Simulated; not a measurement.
# Te on Al(100): change of the work function

How does Te on the hollow site change the work function of Al(100) as the layer fills?

Calculated with an electronic-structure code; plane-wave DFT, PBE, built-in PAW.

### Step 1. The starting structure

The cell holds 4 atoms: 4 Al. Cell: a = 2.864 Å, b = 2.864 Å, c = 24.075 Å, α = 90.0°, β = 90.0°, γ = 90.0°. Vacuum lies along c.

### Step 2. The clean slab

The bare slab comes first, as the zero from which every change is counted. The two lowest layers are held at bulk places and the upper ones relax. The dipole correction removes the false field that a one-sided slab makes across the periodic vacuum, so each face gets a flat vacuum level of its own.

input.yaml

```yaml
crystal:
  lattice:
    - [2.8637824638, 0.0, 0.0]
    - [0.0, 2.8637824638, 0.0]
    - [0.0, 0.0, 24.075]
  atoms:
    - { symbol: Al, position: [0.5, 0.5, 0.3738317757] }
    - { symbol: Al, position: [0.0, 0.0, 0.4579439252] }
    - { symbol: Al, position: [0.5, 0.5, 0.5420560748] }
    - { symbol: Al, position: [0.0, 0.0, 0.6261682243] }
kpoints:
  mp_grid: { grid: [10, 10, 1] }
hamiltonian:
  xc: pbe
scf:
  occupations: { method: fermi_dirac, width: 0.1 }
  convergence: { dr2_threshold: 1.0e-08 }
efield:
  axis: 3
  dipole_correction: true
  ramp_position: 0.97
  ramp_width: 0.06
relax:
  f_tol: 0.02
  max_steps: 60
  constraints: [{ sites: [0, 1] }]
output:
  write_potential: true
  write_density: true
  volumetric_format: npy
```

The run is started by

```bash
$ dft run input.yaml --threads 4 --pin off --max-ram 6144MiB --backend cpu --events-out ev --progress --plain --runs-dir out
```

Numbers of over 12 decimals in the logs are rounded to 6 here.

The program printed:

```text
Engine: dft, aarch64-unknown-linux-gnu
Pseudopotentials: kind: paw
Pseudopotential: Al, paw, valence charge 3, recommended cutoff 420 eV (normal), Al.paw
Functional definition: PBE
  parameter kappa = 0.804
  parameter beta = 0.066725
  exchange = pbe_x(kappa = kappa, mu = beta*pi^2/3)
  correlation = pbe_c(beta = beta)
Crystal: 4 atoms, lattice volume = 197.445 Å³
Basis set: ecut = 420 eV, 3877 PW (Γ), exchange–correlation on 40×40×324 points (8 copies of the dense FFT grid, shifted against one another)
Bands: 10, of which v1, the nominal top of the filled ones, is band 6 counted from 1 (5 counted from 0)
Symmetry: 8 space group operations
k-points: 21 of 100
Non-local potential: Al, projectors of the file, l = 0: 2, l = 1: 2, l = 2: 1
PAW form: soft (Blöchl's): semilocal exchange-correlation on the pseudo side does not see the compensation charge
PAW one-centre angular grid: Al, 110 points (default); XC on 64 Gauss nodes
Initial density: superposition of atomic densities (neutral atoms: chi_scale 0, normalization atom), corrected by the library's trained network
Initial wavefunctions: pseudopotential atomic-orbital guess
Functional: x = pbe(κ = 0.804, μ = 0.219515), c = pbe(β = 0.066725)
SCF iter   1: F=—  HF=-2149.024311 eV  |F-HF|=—  |Δ(HF+E_count)|=         —  Δρ=1.17e-3  dr2=6.88e-3  ethr=1.77e-3  p=0.000 e·Å  D=4.85e-14 V/Å  ΔV_dip=-0.00 eV  dr2_dipole=2.43e-11  V_vac-E_F(+/−)=4.18/4.18 eV  ⟨swp⟩=8.0  Hψ=1869  notcnv=0
efield: sawtooth ramp at fractional position 0.9700 (set: `efield.ramp_position`, or a place that a band, a saddle search or an elastic batch's reference lends), width 0.0600; the density the first Hamiltonian is built on has a dipole p = 0.000 e·Å; the dipole correction subtracts the counter field D = 4.85e-14 V/Å, which shifts the + side's vacuum level by -0.00 eV against the − side's; the planar-averaged density in the ramp window peaks in size at 7.4e-6 e/Å³
preconditioner: auto → LDOS  [metal: Δε(μ)=0.082 eV  Ē_g=6.208 eV  σ=0.100 eV  W_gap=0.20  n_scr=12 (ndim 8)  ℏωp=9.2 eV  f_vac=0.539  D(μ)=2.20/eV (n_scr^D=10)  β→1.0]
SCF iter   2: F=—  HF=-2149.023751 eV  |F-HF|=—  |Δ(HF+E_count)|=   5.60e-4  Δρ=3.01e-4  dr2=2.23e-4  ethr=5.73e-5  p=0.000 e·Å  D=1.54e-5 V/Å  ΔV_dip=-0.00 eV  dr2_dipole=4.75e-10  V_vac-E_F(+/−)=4.35/4.35 eV  ⟨swp⟩=2.4  Hψ=510  notcnv=0
SCF iter   3: F=—  HF=-2149.023943 eV  |F-HF|=—  |Δ(HF+E_count)|=   1.92e-4  Δρ=9.38e-5  dr2=6.22e-5  ethr=1.86e-6  p=0.000 e·Å  D=9.19e-7 V/Å  ΔV_dip=-0.00 eV  dr2_dipole=3.26e-13  V_vac-E_F(+/−)=4.35/4.35 eV  ⟨swp⟩=2.4  Hψ=387  notcnv=0
SCF iter   4: F=—  HF=-2149.024117 eV  |F-HF|=—  |Δ(HF+E_count)|=   1.74e-4  Δρ=2.94e-5  dr2=1.97e-6  ethr=5.18e-7  p=0.000 e·Å  D=1.50e-6 V/Å  ΔV_dip=-0.00 eV  dr2_dipole=3.18e-11  V_vac-E_F(+/−)=4.35/4.35 eV  ⟨swp⟩=2.6  Hψ=340  notcnv=0
SCF iter   5: F=—  HF=-2149.024120 eV  |F-HF|=—  |Δ(HF+E_count)|=   3.05e-6  Δρ=4.03e-6  dr2=7.98e-8  ethr=1.64e-8  p=0.000 e·Å  D=4.47e-7 V/Å  ΔV_dip=-0.00 eV  dr2_dipole=2.51e-12  V_vac-E_F(+/−)=4.35/4.35 eV  ⟨swp⟩=2.5  Hψ=386  notcnv=0
SCF iter   6: F=-2149.024120 eV  HF=-2149.024120 eV  |F-HF|=6.95e-9  |Δ(HF+E_count)|=   8.29e-8  Δρ=5.83e-7  dr2=2.90e-9  ethr=8.33e-11  p=-0.000 e·Å  D=-4.55e-8 V/Å  ΔV_dip=0.00 eV  dr2_dipole=1.88e-13  V_vac-E_F(+/−)=4.34/4.34 eV  ⟨swp⟩=10.0  Hψ=1476  notcnv=0
SCF 1 converged in 6 iterations: F = -2149.024120 eV  dr2 = 2.90e-9
  greatest PAW one-centre occupation: 0.476 electrons in one spin orbital (limit 2), on the Al atom at site 3 (counted from 0), in its partial waves of l = 0
relax step   1: F+E_penalty+E_count = -2149.02412048 eV  Δ(F+E_penalty+E_count) = +0.000e0 eV  max|allowed force component| = 1.720e-1 eV/Å  Δτ_max = 0.0000 Å  (6 SCF iters, accepted)
Initial density: handed on by an earlier stage of this run
Initial wavefunctions: those handed on with the density
iter 1 solved again at ethr=9.27e-4 eV; its pass at ethr=3.10e-3 eV (dr2=1.11e-1 eV) is discarded
SCF iter   1: F=—  HF=-2149.049538 eV  |F-HF|=—  |Δ(HF+E_count)|=         —  Δρ=2.50e-3  dr2=1.04e-1  ethr=9.27e-4  p=-0.000 e·Å  D=-5.35e-8 V/Å  ΔV_dip=0.00 eV  dr2_dipole=1.41e-2  V_vac-E_F(+/−)=4.34/4.34 eV  ⟨swp⟩=1.3  Hψ=1606  notcnv=0
efield: sawtooth ramp at fractional position 0.9700 (set: `efield.ramp_position`, or a place that a band, a saddle search or an elastic batch's reference lends), width 0.0600; the density the first Hamiltonian is built on has a dipole p = -0.000 e·Å; the dipole correction subtracts the counter field D = -5.35e-8 V/Å, which shifts the + side's vacuum level by +0.00 eV against the − side's; the planar-averaged density in the ramp window peaks in size at 1.1e-7 e/Å³
preconditioner: auto → LDOS  [metal: Δε(μ)=0.106 eV  Ē_g=6.100 eV  σ=0.100 eV  W_gap=0.25  n_scr=12 (ndim 8)  ℏωp=9.2 eV  f_vac=0.527  D(μ)=2.23/eV (n_scr^D=10)  β→1.0]
SCF iter   2: F=—  HF=-2149.038887 eV  |F-HF|=—  |Δ(HF+E_count)|=   1.07e-2  Δρ=7.61e-4  dr2=1.54e-2  ethr=8.68e-4  p=0.001 e·Å  D=5.53e-4 V/Å  ΔV_dip=-0.01 eV  dr2_dipole=4.23e-3  V_vac-E_F(+/−)=4.33/4.34 eV  ⟨swp⟩=1.9  Hψ=258  notcnv=0
SCF iter   3: F=—  HF=-2149.038249 eV  |F-HF|=—  |Δ(HF+E_count)|=   6.38e-4  Δρ=2.45e-4  dr2=3.33e-4  ethr=1.28e-4  p=0.001 e·Å  D=9.29e-4 V/Å  ΔV_dip=-0.02 eV  dr2_dipole=3.91e-5  V_vac-E_F(+/−)=4.31/4.33 eV  ⟨swp⟩=1.9  Hψ=298  notcnv=0
SCF iter   4: F=—  HF=-2149.038312 eV  |F-HF|=—  |Δ(HF+E_count)|=   6.32e-5  Δρ=5.07e-5  dr2=4.31e-5  ethr=2.78e-6  p=0.001 e·Å  D=7.18e-4 V/Å  ΔV_dip=-0.02 eV  dr2_dipole=1.95e-6  V_vac-E_F(+/−)=4.31/4.32 eV  ⟨swp⟩=2.3  Hψ=358  notcnv=0
SCF iter   5: F=—  HF=-2149.038507 eV  |F-HF|=—  |Δ(HF+E_count)|=   1.95e-4  Δρ=1.29e-5  dr2=3.67e-6  ethr=3.59e-7  p=0.001 e·Å  D=8.74e-4 V/Å  ΔV_dip=-0.02 eV  dr2_dipole=7.27e-7  V_vac-E_F(+/−)=4.30/4.33 eV  ⟨swp⟩=2.0  Hψ=299  notcnv=0
SCF iter   6: F=—  HF=-2149.038507 eV  |F-HF|=—  |Δ(HF+E_count)|=   2.51e-7  Δρ=2.55e-6  dr2=1.16e-7  ethr=3.06e-8  p=0.001 e·Å  D=9.04e-4 V/Å  ΔV_dip=-0.02 eV  dr2_dipole=2.43e-8  V_vac-E_F(+/−)=4.30/4.32 eV  ⟨swp⟩=1.7  Hψ=266  notcnv=0
SCF iter   7: F=-2149.038507 eV  HF=-2149.038507 eV  |F-HF|=3.64e-9  |Δ(HF+E_count)|=   5.33e-8  Δρ=6.84e-7  dr2=2.94e-9  ethr=8.33e-11  p=0.001 e·Å  D=9.18e-4 V/Å  ΔV_dip=-0.02 eV  dr2_dipole=3.58e-11  V_vac-E_F(+/−)=4.30/4.32 eV  ⟨swp⟩=9.9  Hψ=1462  notcnv=0
SCF 2 converged in 7 iterations: F = -2149.038507 eV  dr2 = 2.94e-9
  greatest PAW one-centre occupation: 0.478 electrons in one spin orbital (limit 2), on the Al atom at site 3 (counted from 0), in its partial waves of l = 0
relax step   2: F+E_penalty+E_count = -2149.03850683 eV  Δ(F+E_penalty+E_count) = -1.439e-2 eV  max|allowed force component| = 6.225e-2 eV/Å  Δτ_max = 0.1950 Å  (7 SCF iters, accepted)
SCF iter   1: F=—  HF=-2149.042203 eV  |F-HF|=—  |Δ(HF+E_count)|=         —  Δρ=7.85e-4  dr2=9.68e-3  ethr=9.80e-4  p=0.001 e·Å  D=9.18e-4 V/Å  ΔV_dip=-0.02 eV  dr2_dipole=1.86e-3  V_vac-E_F(+/−)=4.30/4.32 eV  ⟨swp⟩=3.7  Hψ=921  notcnv=0
efield: sawtooth ramp at fractional position 0.9700 (set: `efield.ramp_position`, or a place that a band, a saddle search or an elastic batch's reference lends), width 0.0600; the density the first Hamiltonian is built on has a dipole p = 0.001 e·Å; the dipole correction subtracts the counter field D = 9.18e-4 V/Å, which shifts the + side's vacuum level by -0.02 eV against the − side's; the planar-averaged density in the ramp window peaks in size at 7.4e-8 e/Å³
preconditioner: auto → LDOS  [metal: Δε(μ)=0.147 eV  Ē_g=6.146 eV  σ=0.100 eV  W_gap=0.33  n_scr=12 (ndim 8)  ℏωp=9.2 eV  f_vac=0.533  D(μ)=2.19/eV (n_scr^D=10)  β→1.0]
SCF iter   2: F=—  HF=-2149.040947 eV  |F-HF|=—  |Δ(HF+E_count)|=   1.26e-3  Δρ=2.24e-4  dr2=8.62e-4  ethr=8.07e-5  p=0.001 e·Å  D=8.33e-4 V/Å  ΔV_dip=-0.02 eV  dr2_dipole=1.53e-4  V_vac-E_F(+/−)=4.31/4.33 eV  ⟨swp⟩=2.3  Hψ=465  notcnv=0
SCF iter   3: F=—  HF=-2149.040914 eV  |F-HF|=—  |Δ(HF+E_count)|=   3.35e-5  Δρ=6.24e-5  dr2=2.47e-5  ethr=7.18e-6  p=0.001 e·Å  D=5.61e-4 V/Å  ΔV_dip=-0.01 eV  dr2_dipole=1.77e-6  V_vac-E_F(+/−)=4.31/4.33 eV  ⟨swp⟩=1.9  Hψ=295  notcnv=0
SCF iter   4: F=—  HF=-2149.041097 eV  |F-HF|=—  |Δ(HF+E_count)|=   1.83e-4  Δρ=1.32e-5  dr2=1.63e-6  ethr=2.06e-7  p=0.001 e·Å  D=6.55e-4 V/Å  ΔV_dip=-0.02 eV  dr2_dipole=1.35e-8  V_vac-E_F(+/−)=4.31/4.33 eV  ⟨swp⟩=2.4  Hψ=356  notcnv=0
SCF iter   5: F=—  HF=-2149.041096 eV  |F-HF|=—  |Δ(HF+E_count)|=   1.92e-7  Δρ=3.47e-6  dr2=9.30e-8  ethr=1.36e-8  p=0.001 e·Å  D=6.42e-4 V/Å  ΔV_dip=-0.02 eV  dr2_dipole=6.01e-9  V_vac-E_F(+/−)=4.32/4.33 eV  ⟨swp⟩=2.4  Hψ=331  notcnv=0
SCF iter   6: F=-2149.041096 eV  HF=-2149.041096 eV  |F-HF|=7.27e-9  |Δ(HF+E_count)|=   5.72e-8  Δρ=7.78e-7  dr2=3.10e-9  ethr=8.33e-11  p=0.001 e·Å  D=6.39e-4 V/Å  ΔV_dip=-0.02 eV  dr2_dipole=4.66e-11  V_vac-E_F(+/−)=4.32/4.33 eV  ⟨swp⟩=9.5  Hψ=1429  notcnv=0
SCF 3 converged in 6 iterations: F = -2149.041096 eV  dr2 = 3.10e-9
relax step   3: F+E_penalty+E_count = -2149.04109648 eV  Δ(F+E_penalty+E_count) = -2.590e-3 eV  max|allowed force component| = 1.518e-2 eV/Å  Δτ_max = 0.0640 Å  (6 SCF iters, accepted)
NSCF: frozen V_eff on 21 k-points
the search or the solves at the SCF's close seem to have found levels that the self-consistency loop had missed (the run counts 1). By its estimate they hold under 1e-12 electrons; where the run keeps them, the occupations were computed again with them
WARN: The output density's exchange-correlation potential varies sharply where the density is thin. Do not read a vacuum level from v_tot or v_xc, or from such a field of the output density. On a cell that repeats whose density bears no net charge and no dipole along the vacuum's axis use v_es (v_loc + v_h of the components); under efield.dipole_correction with no amplitude use v_es + v_field, which holds any externa [...]
SCF converged after 6 iterations
Free energy (F): -2149.041096 eV
Harris-Foulkes:  -2149.041096 eV  (|F-HF|=7.27e-9)
Internal energy: -2148.971543 eV  (E = F + TS)
E sigma→0 (E₀):  -2149.006320 eV
Entropy (-TS):   -0.069553 eV (-17.388 meV/atom)
Fermi energy:    -0.159495 eV
Dipole field:    D = 0.000648 V/Å  (p = 0.000708 e·Å, saw-weighted, corrected)
Work function:   Φ+ = 4.3154 eV   Φ− = 4.3310 eV
Levels:          The Fermi level and band energies are counted from a zero that moves with the ramp; work functions are not
--- Per-component energies (eV) ---
  E_band       = -49.959344
  E_kinetic    = 84.921119
  E_local      = -2702.669777  (includes V_loc(G=0)·N_el)
  E_nonlocal   = 41.869472
  E_hartree    = 1325.791526
  E_xc         = -155.529253
  E_vxc        = -111.249436  (∫ρ·V_xc dr)
  E_paw        = -1869.047449  (= ΣΔE_a)
  E_vpaw       = -14.412949  (= ΣTr[D̂ρ^β])
  E_aug_tail   = -0.000008  (compensation charges beyond the density's cutoff)
  E_efield     = 0.000000  (sawtooth field / dipole correction)
  E_vefield    = -0.000410  (∫n·V_field dr)
  E_ewald      = 1125.692828
  E_smearing   = -0.069553  (= −TS)
  E_closure    = -0.000000  (closes the sum)
  Σ components = -2149.041096   (vs F -2149.041096, Δ=0.00e0)
--- Forces (eV/Å), atoms counted from 1 ---
  atom   1  Al    -0.00000000     0.00000000    -0.15943971
  atom   2  Al     0.00000000     0.00000000     0.13715349
  atom   3  Al    -0.00000000     0.00000000     0.01517769
  atom   4  Al    -0.00000000     0.00000000     0.00710666
  max |Σ_I F_I| component: 1.87e-6 eV/Å
--- Band table (eV; the first three rows and the last of 21) ---
  k-point 0: bands = ["-10.6376", "-9.3450", "-7.2131", "-4.4968", "-2.1719", "1.1678", "3.2419", "4.1184", "4.3728", "5.6490"]
  k-point 1: bands = ["-10.4577", "-9.1665", "-7.0365", "-4.3210", "-2.0045", "1.3310", "3.1663", "3.4145", "4.2998", "4.3254"]
  k-point 2: bands = ["-9.9196", "-8.6325", "-6.5080", "-3.7958", "-1.5046", "0.4087", "1.6347", "1.8723", "3.6938", "3.9629"]
  k-point 20: bands = ["-2.4891", "-2.4891", "-1.3042", "-1.3042", "-1.1920", "-1.1471", "0.1437", "0.1840", "0.7076", "0.7076"]
--- Relaxed structure (3 steps of the walk, 3 accepted, 0 SCFs on fresh bases) ---
  F+E_penalty+E_count = -2149.04109648 eV   max|allowed force component| = 1.518e-2 eV/Å
  atoms:
    - { symbol: Al, position: [0.5, 0.5, 0.373832] }
    - { symbol: Al, position: [0.0, 0.0, 0.457944] }
    - { symbol: Al, position: [0.5, 0.5, 0.545374] }
    - { symbol: Al, position: [0, 0.0, 0.631610] }
```

Elapsed: 3.2 s, on 4 threads of Arm Neoverse V2, shared host; peak memory 0.38 GiB.

Relaxation path:

```tsv
step	energy less that of the first step (eV)	largest force component (eV/Å)
1	0.0000	0.1720
2	-0.0144	0.0623
3	-0.0170	0.0152
```

The run keeps the 8 symmetry operations that it works with, so distortions that break them were not tested.

The atoms that moved most (Å):

```tsv
atom	dx	dy	dz	length
Al4	0.000	0.000	0.131	0.131
Al3	0.000	0.000	0.080	0.080
```

The relaxed structure:

```cif
data_structure
_symmetry_space_group_name_H-M 'P 1'
_symmetry_Int_Tables_number 1
_cell_length_a 2.8638
_cell_length_b 2.8638
_cell_length_c 24.0750
_cell_angle_alpha 90.000
_cell_angle_beta 90.000
_cell_angle_gamma 90.000
_cell_volume 197.45
loop_
_atom_site_label
_atom_site_type_symbol
_atom_site_fract_x
_atom_site_fract_y
_atom_site_fract_z
_atom_site_occupancy
Al1 Al 0.50000 0.50000 0.37383 1
Al2 Al 0.00000 0.00000 0.45794 1
Al3 Al 0.50000 0.50000 0.54537 1
Al4 Al 0.00000 0.00000 0.63161 1
```

This step gave:

| Property | Result |
| --- | --- |
| energy at zero smearing | -2149.0063 eV |
| work function, upper face | 4.315 eV |
| dipole along the normal | 7.08e-4 e·Å |

Running mean over 2.025 Å of the planar mean; the ramp of the sawtooth is left out. The electron's electrostatic potential energy less the Fermi level by z:

z (Å), electron's electrostatic potential energy less the Fermi level (eV) and a bar from the least value:
```
      3.0       4.33 ##############################
      3.5       4.33 ##############################
      4.0       4.33 ##############################
      4.5       4.33 ##############################
      5.0       4.33 ##############################
      5.5       4.31 ##############################
      6.0       4.27 ##############################
      6.5       4.10 #############################
      7.0       3.54 ###########################
      7.5       1.92 ######################
      8.0      -0.46 ##############
      8.5      -2.75 ######
      9.0      -4.11 ##
      9.5      -4.47 
     10.0      -4.56 
     10.5      -4.61 
     11.0      -4.57 
     11.5      -4.38 #
     12.0      -4.31 #
     12.5      -4.32 #
     13.0      -4.47 
     13.5      -4.44 #
     14.0      -4.35 #
     14.5      -4.29 #
     15.0      -4.21 #
     15.5      -3.45 ####
     16.0      -1.43 ###########
     16.5       0.97 ###################
     17.0       3.03 ##########################
     17.5       3.93 #############################
     18.0       4.21 ##############################
     18.5       4.29 ##############################
     19.0       4.31 ##############################
     19.5       4.31 ##############################
     20.0       4.31 ##############################
     20.5       4.32 ##############################
     21.0       4.32 ##############################
```

The relaxation took 3 steps and lowered the energy by 0.017 eV; the largest force on the free atoms ends at 0.015 eV/Å.

The work function of the upper face is 4.32 eV.

[end of part 1 of 6]

[Logs are printed without paths, hosts, clocks, repeated set-up lines and the standing remarks that a program may print on its own settings, such as how far it seeks lower states.]

[Hosts, paths, dates, database ids (printed as entryN), source tags and the programs' standing remarks are cut or masked in the printed files.]

[Maps of the electrostatic potential energy from the program leave out the sawtooth potential of an applied field or a dipole correction, so their vacuum need not be flat; planar profiles and work functions include it.]
